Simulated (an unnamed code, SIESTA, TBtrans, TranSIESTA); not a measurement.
# Transport through two Fe(100) faces with their outer planes 3.3 Å apart

A study of how the conductance of two Fe(100) faces with their outer planes 3.3 Å apart changes with the level of theory. The current runs along the third cell vector; the first and last atoms are layers of the leads.

Main program and level: SIESTA 5.4.2, TranSIESTA 5.4.2, TBtrans 5.4.2 and the unnamed code; PBE, numerical atomic orbitals (DZP), PseudoDojo norm-conserving files converted to PSML; other levels are named step by step, in the first sound run; inputs show where later runs differ.

This is a report of a sequence of runs, with most program output left out.

## (1) Starting point

The cell holds 16 atoms: 16 Fe. Cell: a = 2.830 Å, b = 2.830 Å, c = 24.525 Å, α = 90.0°, β = 90.0°, γ = 90.0°. Regions: left electrode layer, 6 atoms (6 Fe); scattering region, 4 atoms (4 Fe); right electrode layer, 6 atoms (6 Fe). The structure's axis is c.

As a file:

```xyz
16
Lattice="2.8300 0.0000 0.0000 0.0000 2.8300 0.0000 0.0000 0.0000 24.5250" Properties=species:S:1:pos:R:3 pbc="T T T"
Fe    0.0000    0.0000    0.7075
Fe    1.4150    1.4150    2.1225
Fe    0.0000    0.0000    3.5375
Fe    1.4150    1.4150    4.9525
Fe    0.0000    0.0000    6.3675
Fe    1.4150    1.4150    7.7825
Fe    0.0000    0.0000    9.1975
Fe    1.4150    1.4150   10.6125
Fe    0.0000    0.0000   13.9125
Fe    1.4150    1.4150   15.3275
Fe    0.0000    0.0000   16.7425
Fe    1.4150    1.4150   18.1575
Fe    0.0000    0.0000   19.5725
Fe    1.4150    1.4150   20.9875
Fe    0.0000    0.0000   22.4025
Fe    1.4150    1.4150   23.8175
```

## (2) The electrode

The half-infinite leads enter through self-energies, which come from the Hamiltonian of one bulk principal layer. This run also gives the lead's Fermi level, to which the junction is matched.

File ELEC.fdf:

```
SystemLabel ELEC
NumberOfAtoms 6
NumberOfSpecies 1
%block ChemicalSpeciesLabel
  1 26 Fe
%endblock ChemicalSpeciesLabel
LatticeConstant 1.0 Ang
%block LatticeVectors
  2.830000 0.000000 0.000000
  0.000000 2.830000 0.000000
  0.000000 0.000000 8.490000
%endblock LatticeVectors
AtomicCoordinatesFormat Ang
%block AtomicCoordinatesAndAtomicSpecies
  0.000000 0.000000 0.707500 1
  1.415000 1.415000 2.122500 1
  0.000000 0.000000 3.537500 1
  1.415000 1.415000 4.952500 1
  0.000000 0.000000 6.367500 1
  1.415000 1.415000 7.782500 1
%endblock AtomicCoordinatesAndAtomicSpecies
%block DM.InitSpin
  1 2.50
  2 2.50
  3 2.50
  4 2.50
  5 2.50
  6 2.50
%endblock DM.InitSpin
XC.Functional GGA
XC.Authors PBE
PAO.BasisSize DZP
PAO.EnergyShift 0.01 Ry
PAO.SplitNorm 0.15
Mesh.Cutoff 300 Ry
ElectronicTemperature 300 K
Spin polarized
MaxSCFIterations 200
SCF.MustConverge true
SCF.DM.Tolerance 0.0001
SCF.H.Tolerance 0.001 eV
SCF.Mixer.Method Pulay
SCF.Mixer.Weight 0.05
SCF.Mixer.History 10
WriteMullikenPop 1
%block kgrid.MonkhorstPack
  10 0 0 0.0
  0 10 0 0.0
  0 0 12 0.0
%endblock kgrid.MonkhorstPack
Diag.ParallelOverK true
TS.HS.Save true
TS.DE.Save true
```

On the command line:

```console
$ OMP_NUM_THREADS=1 mpirun -n 4 siesta ELEC.fdf > dzp.lead.out
```

On 4 MPI ranks of Arm Neoverse V1, shared host.

This step gave:

```
free energy                                    : -20457.9843 eV
Fermi energy                                   : -4.722 eV
orbitals                                       : 114
largest coupling past the next principal layer : 0 eV
```

SIESTA lists orbital radii in bohr. The longest on the lead's atoms, 6.58 bohr, is 3.48 Å, so two such orbitals overlap up to 6.96 Å; the nearest atoms of layers two apart are 10.11 Å apart. The projectors of the pseudopotentials let the Hamiltonian reach a little farther than the overlap.

A principal layer may touch only the next one. The stored Hamiltonian has no element past the next layer.

## (3) The junction at zero bias, case PBE, DZP

This step: PBE, numerical atomic orbitals (DZP), PseudoDojo norm-conserving files converted to PSML; open system by non-equilibrium Green functions (TranSIESTA 5.4.2).

Now the junction itself. A periodic cycle gives a start, then the density is found from Green functions with open boundaries, summed on a complex contour that starts below the deepest valence shell.

File DEV.fdf:

```
SystemLabel DEV
NumberOfAtoms 16
NumberOfSpecies 1
%block ChemicalSpeciesLabel
  1 26 Fe
%endblock ChemicalSpeciesLabel
LatticeConstant 1.0 Ang
%block LatticeVectors
  2.830000 0.000000 0.000000
  0.000000 2.830000 0.000000
  0.000000 0.000000 24.525000
%endblock LatticeVectors
AtomicCoordinatesFormat Ang
%block AtomicCoordinatesAndAtomicSpecies
  0.000000 0.000000 0.707500 1
  1.415000 1.415000 2.122500 1
  0.000000 0.000000 3.537500 1
  1.415000 1.415000 4.952500 1
  0.000000 0.000000 6.367500 1
  1.415000 1.415000 7.782500 1
  0.000000 0.000000 9.197500 1
  1.415000 1.415000 10.612500 1
  0.000000 0.000000 13.912500 1
  1.415000 1.415000 15.327500 1
  0.000000 0.000000 16.742500 1
  1.415000 1.415000 18.157500 1
  0.000000 0.000000 19.572500 1
  1.415000 1.415000 20.987500 1
  0.000000 0.000000 22.402500 1
  1.415000 1.415000 23.817500 1
%endblock AtomicCoordinatesAndAtomicSpecies
%block DM.InitSpin
  1 2.50
  2 2.50
  3 2.50
  4 2.50
  5 2.50
  6 2.50
  7 2.50
  8 2.50
  9 2.50
  10 2.50
  11 2.50
  12 2.50
  13 2.50
  14 2.50
  15 2.50
  16 2.50
%endblock DM.InitSpin
XC.Functional GGA
XC.Authors PBE
PAO.BasisSize DZP
PAO.EnergyShift 0.01 Ry
PAO.SplitNorm 0.15
Mesh.Cutoff 300 Ry
ElectronicTemperature 300 K
Spin polarized
MaxSCFIterations 200
SCF.MustConverge true
SCF.DM.Tolerance 0.002
SCF.H.Tolerance 0.03 eV
TS.SCF.DM.Tolerance 0.0001
TS.SCF.H.Tolerance 2.205e-04 Ry
SCF.Mixer.Method Pulay
SCF.Mixer.Weight 0.05
SCF.Mixer.History 10
WriteMullikenPop 1
%block kgrid.MonkhorstPack
  10 0 0 0.0
  0 10 0 0.0
  0 0 2 0.0
%endblock kgrid.MonkhorstPack
%block TS.Elecs
  Left
  Right
%endblock TS.Elecs
%block TS.Elec.Left
  HS ELEC.TSHS
  DM-init bulk
  chemical-potential Left
  semi-inf-direction -A3
  electrode-position 1
  bulk true
  Eta 0.0001 eV
  Out-of-core true
  tbt.Out-of-core false
%endblock TS.Elec.Left
%block TS.Elec.Right
  HS ELEC.TSHS
  DM-init bulk
  chemical-potential Right
  semi-inf-direction +A3
  electrode-position end -1
  bulk true
  Eta 0.0001 eV
  Out-of-core true
  tbt.Out-of-core false
%endblock TS.Elec.Right
%block TS.ChemPots
  Left
  Right
%endblock TS.ChemPots
%block TS.ChemPot.Left
  mu V/2
  contour.eq
    begin
      C-Left
      T-Left
    end
%endblock TS.ChemPot.Left
%block TS.Contour.C-Left
  part circle
  from -110.0 eV + V/2 to -10 kT + V/2
  points 40
  method g-legendre
%endblock TS.Contour.C-Left
%block TS.Contour.T-Left
  part tail
  from prev to inf
  points 10
  method g-fermi
%endblock TS.Contour.T-Left
%block TS.ChemPot.Right
  mu -V/2
  contour.eq
    begin
      C-Right
      T-Right
    end
%endblock TS.ChemPot.Right
%block TS.Contour.C-Right
  part circle
  from -110.0 eV - V/2 to -10 kT - V/2
  points 40
  method g-legendre
%endblock TS.Contour.C-Right
%block TS.Contour.T-Right
  part tail
  from prev to inf
  points 10
  method g-fermi
%endblock TS.Contour.T-Right
TS.Elecs.Neglect.Principal true
TS.Contours.Eq.Pole 2.5 eV
%block TS.Contours.nEq
  neq
%endblock TS.Contours.nEq
%block TS.Contour.nEq.neq
  part line
  from -|V|/2 - 5 kT to |V|/2 + 5 kT
  delta 0.02 eV
  method mid-rule
%endblock TS.Contour.nEq.neq
Diag.ParallelOverK true
SaveElectrostaticPotential true
DM.UseSaveDM true
SolutionMethod transiesta
TS.Voltage 0 eV
TS.SCF.dQ.Converge false
TS.Contours.nEq.Eta 0.005 eV
```

On the command line:

```console
$ OMP_NUM_THREADS=1 mpirun -n 4 siesta DEV.fdf > dzp.scf0.out
```

This step gave:

```
orbitals                         : 304
excess charge of the open region : -0.00256 e
```

Mulliken moment by atom:

```csv
atom,Mulliken moment (μB)
Fe1,2.23
Fe2,2.23
Fe3,2.23
Fe4,2.23
Fe5,2.22
Fe6,2.25
Fe7,2.54
Fe8,3.09
Fe9,3.09
Fe10,2.54
Fe11,2.25
Fe12,2.22
Fe13,2.23
Fe14,2.23
Fe15,2.23
Fe16,2.23
```

The open region is not held to a fixed charge; it ends 0.0026 electron under neutrality, which is small.

## (4) Transmission at zero bias, case PBE, DZP

This step: PBE, numerical atomic orbitals (DZP), PseudoDojo norm-conserving files converted to PSML; open system by non-equilibrium Green functions (TBtrans 5.4.2).

With the Hamiltonian fixed, the transmission follows on an energy grid along the real axis; no further self-consistency is needed.

File TBT.fdf:

```
TS.Voltage 0 eV
%block TBT.k
  18 0 0 0.0
  0 18 0 0.0
  0 0 1 0.0
%endblock TBT.k
%block TBT.Contour.line
  from -1.02 eV to 1.02 eV
  delta 0.04 eV
  method mid-rule
%endblock TBT.Contour.line
TBT.T.Bulk true
TBT.DOS.Gf true
TBT.T.Eig 0
TBT.Elecs.Eta 0.0001 eV
%include DEV.fdf
```

On the command line:

```console
$ OMP_NUM_THREADS=1 mpirun -n 4 tbtrans TBT.fdf > dzp.tbt0.out
```

Hardware: 4 MPI ranks.

This step gave:

```
transmission of spin up   : 0.5078
transmission of spin down : 0.1155
open channels, spin up    : 1.942
open channels, spin down  : 0.8695
conductance               : 0.3187 G₀
conductance per area      : 3.08e14 S/m²
```

Each spin. Transmission against energy, zero at the Fermi level:

```csv
energy (eV),up,down
-1.000,0.348,0.248
-0.920,0.306,0.245
-0.880,0.343,0.259
-0.800,0.367,0.366
-0.720,0.374,0.411
-0.640,0.410,0.367
-0.600,0.428,0.368
-0.520,0.427,0.334
-0.440,0.434,0.365
-0.360,0.460,0.295
-0.320,0.477,0.270
-0.240,0.523,0.238
-0.160,0.498,0.204
-0.120,0.499,0.187
-0.040,0.504,0.143
0.000,0.508,0.116
0.040,0.512,0.129
0.120,0.520,0.118
0.160,0.526,0.0929
0.240,0.540,0.0484
0.320,0.565,0.0476
0.360,0.591,0.0685
0.440,0.591,0.0670
0.520,0.612,0.0696
0.600,0.636,0.0923
0.640,0.640,0.0868
0.720,0.647,0.0812
0.800,0.656,0.0875
0.880,0.646,0.121
0.920,0.650,0.126
1.000,0.663,0.103
```

At the mean Fermi level; k in fractions of b1, b2. Transmission by k, spin up, the first 40 of 164 rows:

```csv
k1,k2,weight,t
-0.4444,0,0.006173,0.6476
-0.3889,0,0.006173,0.7431
-0.3333,0,0.006173,0.8394
-0.2778,0,0.006173,0.91
-0.2222,0,0.006173,0.9507
-0.1667,0,0.006173,0.9707
-0.1111,0,0.006173,0.979
-0.05556,0,0.006173,0.9817
0,0,0.003086,0.9816
0.5,0,0.003086,6.07e-5
-0.4444,0.05556,0.006173,0.4682
-0.3889,0.05556,0.006173,0.6766
-0.3333,0.05556,0.006173,0.8082
-0.2778,0.05556,0.006173,0.8962
-0.2222,0.05556,0.006173,0.9461
-0.1667,0.05556,0.006173,0.9684
-0.1111,0.05556,0.006173,0.9783
-0.05556,0.05556,0.006173,0.9817
0,0.05556,0.006173,0.9817
0.05556,0.05556,0.006173,0.9817
0.1111,0.05556,0.006173,0.9783
0.1667,0.05556,0.006173,0.9684
0.2222,0.05556,0.006173,0.9461
0.2778,0.05556,0.006173,0.8962
0.3333,0.05556,0.006173,0.8082
0.3889,0.05556,0.006173,0.6766
0.4444,0.05556,0.006173,0.4682
0.5,0.05556,0.006173,1.89e-8
-0.4444,0.1111,0.006173,0.3129
-0.3889,0.1111,0.006173,0.4804
-0.3333,0.1111,0.006173,0.6906
-0.2778,0.1111,0.006173,0.8489
-0.2222,0.1111,0.006173,0.9341
-0.1667,0.1111,0.006173,0.9649
-0.1111,0.1111,0.006173,0.977
-0.05556,0.1111,0.006173,0.9783
0,0.1111,0.006173,0.979
0.05556,0.1111,0.006173,0.9783
0.1111,0.1111,0.006173,0.977
0.1667,0.1111,0.006173,0.9649
```

Mulliken DOS an atom, spin up over height of the atomic layer and energy from the Fermi level.

Values in states/eV, 22 rows by 4 columns, each cell a mean:
```
0.15 0.15 0.15 0.15
0.21 0.19 0.19 0.21
0.16 0.15 0.15 0.16
0.15 0.15 0.15 0.15
0.15 0.15 0.15 0.15
0.16 0.14 0.14 0.16
0.16 0.13 0.13 0.16
0.17 0.13 0.13 0.17
0.17 0.12 0.12 0.18
0.22 0.12 0.12 0.22
0.31 0.13 0.13 0.31
0.42 0.15 0.15 0.42
0.52 0.17 0.17 0.52
0.63 0.19 0.19 0.63
0.70 0.22 0.22 0.70
0.73 0.22 0.22 0.73
0.80 0.24 0.24 0.80
0.87 0.27 0.27 0.87
0.95 0.29 0.29 0.95
1.07 0.33 0.33 1.07
1.23 0.34 0.34 1.23
1.45 0.45 0.45 1.45
```
Columns: height of the atomic layer (Å) from 9.20 to 15.3 (not evenly spaced); rows upwards: energy from the Fermi level (eV) from -1 to 1.

At the mean Fermi level; k in fractions of b1, b2. Transmission by k, spin down, the first 40 of 164 rows:

```csv
k1,k2,weight,t
-0.4444,0,0.006173,0.9913
-0.3889,0,0.006173,2.07e-4
-0.3333,0,0.006173,7.75e-4
-0.2778,0,0.006173,0.001734
-0.2222,0,0.006173,0.003812
-0.1667,0,0.006173,0.002182
-0.1111,0,0.006173,0.002101
-0.05556,0,0.006173,0.002099
0,0,0.003086,0.003837
0.5,0,0.003086,1.17
-0.4444,0.05556,0.006173,1.147
-0.3889,0.05556,0.006173,0.7334
-0.3333,0.05556,0.006173,0.2583
-0.2778,0.05556,0.006173,0.01453
-0.2222,0.05556,0.006173,4.22e-5
-0.1667,0.05556,0.006173,0.001705
-0.1111,0.05556,0.006173,0.03336
-0.05556,0.05556,0.006173,0.01303
0,0.05556,0.006173,0.002099
0.05556,0.05556,0.006173,0.01303
0.1111,0.05556,0.006173,0.03336
0.1667,0.05556,0.006173,0.001705
0.2222,0.05556,0.006173,4.22e-5
0.2778,0.05556,0.006173,0.01453
0.3333,0.05556,0.006173,0.2583
0.3889,0.05556,0.006173,0.7334
0.4444,0.05556,0.006173,1.147
0.5,0.05556,0.006173,0.7069
-0.4444,0.1111,0.006173,9.33e-8
-0.3889,0.1111,0.006173,0.005467
-0.3333,0.1111,0.006173,0.04573
-0.2778,0.1111,0.006173,0.002717
-0.2222,0.1111,0.006173,8.34e-4
-0.1667,0.1111,0.006173,9.82e-5
-0.1111,0.1111,0.006173,0.001432
-0.05556,0.1111,0.006173,0.03336
0,0.1111,0.006173,0.002101
0.05556,0.1111,0.006173,0.03336
0.1111,0.1111,0.006173,0.001432
0.1667,0.1111,0.006173,9.82e-5
```

Mulliken DOS an atom, spin down over height of the atomic layer and energy from the Fermi level.

Ten even steps from '0' (0.13 states/eV) to '9' (1.50 states/eV), each cell a mean:
```
2332
1331
0220
0110
0220
0220
1991
0220
1661
1991
1441
3663
2332
2222
3223
4334
4334
4444
5775
6556
6556
6556
```
Columns: height of the atomic layer (Å) from 9.20 to 15.3 (not evenly spaced); rows upwards: energy from the Fermi level (eV) from -1 to 1.

Each spin. Open channels of the lead against energy, zero at the Fermi level:

```csv
energy (eV),up,down
-1.000,2.67,2.23
-0.960,2.80,2.41
-0.880,2.70,2.38
-0.840,2.58,2.63
-0.800,2.56,2.68
-0.720,2.35,2.63
-0.680,2.27,2.56
-0.640,2.35,2.51
-0.560,2.40,2.34
-0.520,2.32,2.23
-0.440,2.16,1.94
-0.400,2.23,1.88
-0.360,2.26,1.73
-0.280,2.10,1.50
-0.240,2.21,1.15
-0.200,2.20,1.12
-0.120,2.10,0.980
-0.080,2.11,0.919
-0.040,2.05,0.870
0.000,1.94,0.870
0.040,1.86,0.845
0.080,1.82,0.845
0.120,1.56,0.808
0.200,1.28,0.758
0.240,1.21,0.783
0.280,1.16,0.832
0.360,0.978,0.820
0.400,0.978,0.845
0.440,0.978,0.882
0.520,1.05,0.814
0.560,1.07,0.888
0.640,1.10,1.07
0.680,1.10,1.09
0.720,1.10,1.16
0.800,1.10,1.23
0.840,1.10,1.36
0.880,1.11,1.57
0.960,1.13,1.79
1.000,1.13,1.90
```

Each spin; device region. Density of states against energy, zero at the Fermi level; read off at these points; values in states/eV:

```csv
energy (eV),up,down
-1.000,4.12,3.71
-0.920,3.18,3.90
-0.880,2.92,3.59
-0.840,3.41,3.59
-0.800,2.73,3.67
-0.720,2.54,5.30
-0.640,2.38,3.06
-0.600,2.25,2.91
-0.520,2.08,2.63
-0.440,1.92,2.79
-0.360,1.86,2.38
-0.320,1.87,2.13
-0.240,1.72,1.69
-0.160,1.43,1.93
-0.120,1.35,2.17
-0.040,1.12,3.69
0.000,1.01,2.17
0.040,0.906,2.29
0.120,0.709,2.00
0.160,0.629,5.48
0.240,0.581,3.11
0.320,0.577,1.37
0.360,0.602,1.47
0.440,0.592,1.03
0.520,0.581,1.02
0.600,0.610,1.12
0.640,0.600,1.06
0.720,0.589,1.08
0.800,0.615,1.56
0.880,0.969,1.90
0.920,0.614,1.93
1.000,0.618,2.15
```

The conductance is 0.319 G0. By hand: With G0 = 2e²/h = 77.48 µS, G = 0.319 × 77.48 µS = 24.7 µS, a resistance of 40.5 kΩ a cell. Per area that is a resistance of 0.00324 Ω µm².

## (5) The same cell by plane waves

This step: PBE, plane waves with PAW; transmission by layers (unnamed code).

Plane waves have no basis tied to the atoms, so this run checks the orbital bases from outside. It uses PAW potentials and a periodic cell whose end atoms stand for the leads. Level: PBE, plane waves with PAW; transmission by layers.

File input.yaml:

```yaml
crystal:
  lattice:
    - [2.83, 0.0, 0.0]
    - [0.0, 2.83, 0.0]
    - [0.0, 0.0, 24.525]
  atoms:
    - { symbol: Fe, position: [0.0, 0.0, 0.0288481142], spin: 2.5 }
    - { symbol: Fe, position: [0.5, 0.5, 0.0865443425], spin: 2.5 }
    - { symbol: Fe, position: [0.0, 0.0, 0.1442405708], spin: 2.5 }
    - { symbol: Fe, position: [0.5, 0.5, 0.2019367992], spin: 2.5 }
    - { symbol: Fe, position: [0.0, 0.0, 0.2596330275], spin: 2.5 }
    - { symbol: Fe, position: [0.5, 0.5, 0.3173292559], spin: 2.5 }
    - { symbol: Fe, position: [0.0, 0.0, 0.3750254842], spin: 2.5 }
    - { symbol: Fe, position: [0.5, 0.5, 0.4327217125], spin: 2.5 }
    - { symbol: Fe, position: [0.0, 0.0, 0.5672782875], spin: 2.5 }
    - { symbol: Fe, position: [0.5, 0.5, 0.6249745158], spin: 2.5 }
    - { symbol: Fe, position: [0.0, 0.0, 0.6826707441], spin: 2.5 }
    - { symbol: Fe, position: [0.5, 0.5, 0.7403669725], spin: 2.5 }
    - { symbol: Fe, position: [0.0, 0.0, 0.7980632008], spin: 2.5 }
    - { symbol: Fe, position: [0.5, 0.5, 0.8557594292], spin: 2.5 }
    - { symbol: Fe, position: [0.0, 0.0, 0.9134556575], spin: 2.5 }
    - { symbol: Fe, position: [0.5, 0.5, 0.9711518858], spin: 2.5 }
magnetization:
  spin_polarized: true
kpoints:
  mp_grid: { grid: [10, 10, 1] }
hamiltonian:
  xc: pbe
scf:
  occupations: { method: fermi_dirac, width: 0.05 }
output:
  transmission: { leads: [[0, 2]], e_range: [-1.0, 1.0], de: 0.04, kmesh: [18, 18] }
  write_potential: true
  write_density: true
  volumetric_format: npy
```

On the command line:

```console
$ dft run input.yaml --threads 4 --pin off --max-ram 16384MiB --backend cpu --events-out ev --progress --plain --runs-dir out
```

The job ended after 4.9 min (4 threads; peak memory 1.6 GiB; 19 min of CPU time).

This step gave:

```
free energy               : -71685.6796 eV
transmission of spin up   : 0.4827
transmission of spin down : 0.1270
```

Each spin. Table of transmission by energy, zero at the Fermi level:

```csv
energy (eV),up,down
-1.000,0.275,0.267
-0.920,0.295,0.316
-0.880,0.301,0.356
-0.800,0.361,0.396
-0.720,0.384,0.362
-0.640,0.368,0.350
-0.600,0.393,0.335
-0.520,0.414,0.281
-0.440,0.417,0.242
-0.360,0.427,0.222
-0.320,0.437,0.218
-0.240,0.493,0.177
-0.160,0.492,0.155
-0.120,0.488,0.148
-0.040,0.491,0.119
0.000,0.483,0.127
0.040,0.496,0.125
0.120,0.504,0.0923
0.160,0.508,0.0834
0.240,0.532,0.0516
0.320,0.556,0.0908
0.360,0.574,0.0750
0.440,0.576,0.0765
0.520,0.594,0.0846
0.600,0.612,0.109
0.640,0.617,0.0871
0.720,0.627,0.108
0.800,0.638,0.172
0.880,0.651,0.175
0.920,0.659,0.187
1.000,0.663,0.163
```

Each spin. The open channels of the lead by energy, zero at the Fermi level:

```csv
energy (eV),up,down
-1.000,2.86,2.73
-0.920,2.83,2.64
-0.880,2.90,2.74
-0.800,2.56,2.52
-0.720,2.48,2.22
-0.640,2.33,2.11
-0.600,2.33,2.02
-0.520,2.38,1.68
-0.440,2.25,1.24
-0.360,2.23,1.13
-0.320,2.25,1.06
-0.240,2.10,1.04
-0.160,2.17,0.994
-0.120,2.20,0.920
-0.040,2.10,0.846
0.000,1.99,0.870
0.040,1.98,0.895
0.120,1.88,0.932
0.160,1.68,0.957
0.240,1.47,0.957
0.320,1.15,0.932
0.360,1.12,1.01
0.440,0.997,1.10
0.520,1.05,1.19
0.600,1.10,1.31
0.640,1.10,1.51
0.720,1.10,1.69
0.800,1.10,1.91
0.880,1.11,2.13
0.920,1.13,2.17
1.000,1.13,2.35
```

The transmission at the Fermi level comes to 0.483 (up) and 0.127 (down).

## (6) The junction at zero bias

This step: PBE, numerical atomic orbitals (DZP), PseudoDojo norm-conserving files converted to PSML; open system by non-equilibrium Green functions (TranSIESTA 5.4.2).

Changed here: two zetas on s and p semicore shells. A second zeta on the semicore shells lowers the energy and can shift d bands. The electrode was run again at this level first.

Edit DEV.fdf of step 3 so:

```diff
@@ -67,2 +67,13 @@
 WriteMullikenPop 1
+%block PAO.Basis
+Fe 4
+  n=3 0 2
+    0.0 0.0
+  n=4 0 2 P 1
+    0.0 0.0
+  n=3 1 2
+    0.0 0.0
+  n=3 2 2
+    0.0 0.0
+%endblock PAO.Basis
 %block kgrid.MonkhorstPack
```

On the command line:

```console
$ OMP_NUM_THREADS=1 mpirun -n 4 siesta DEV.fdf > semicore.scf0.out
```

The run stopped without converging, so none of its numbers is a property of the system.

The cycle did not converge within its cap.

## (7) Self-consistent junction, 0 V

This step: PBE, numerical atomic orbitals (TZP), PseudoDojo norm-conserving files converted to PSML; open system by non-equilibrium Green functions (TranSIESTA 5.4.2).

Changed here: basis TZP, energy shift 0.002 Ry. A smaller basis is cheaper as a rule and a larger one more complete; the conductance shows what that is worth. The electrode was run again at this level first.

Edit DEV.fdf of step 6 so:

```diff
@@ -51,4 +51,4 @@
 XC.Authors PBE
-PAO.BasisSize DZP
-PAO.EnergyShift 0.01 Ry
+PAO.BasisSize TZP
+PAO.EnergyShift 0.002 Ry
 PAO.SplitNorm 0.15
@@ -67,13 +67,2 @@
 WriteMullikenPop 1
-%block PAO.Basis
-Fe 4
-  n=3 0 2
-    0.0 0.0
-  n=4 0 2 P 1
-    0.0 0.0
-  n=3 1 2
-    0.0 0.0
-  n=3 2 2
-    0.0 0.0
-%endblock PAO.Basis
 %block kgrid.MonkhorstPack
```

On the command line:

```console
$ OMP_NUM_THREADS=1 mpirun -n 4 siesta DEV.fdf > long.scf0.out
```

Hardware: 4 MPI ranks.

The run stopped without converging, so none of its numbers is a property of the system.

The cycle did not settle within its cap; gentler mixing or a higher electronic temperature are the usual first tries.

(Part 1 of 2 ends here.)

[Logs are printed without paths, hosts, clocks, repeated set-up lines and the standing remarks that a program may print on its own settings, such as how far it seeks lower states.]

[Hosts, paths, dates, database ids (printed as entryN), source tags and the programs' standing remarks are cut or masked in the printed files.]
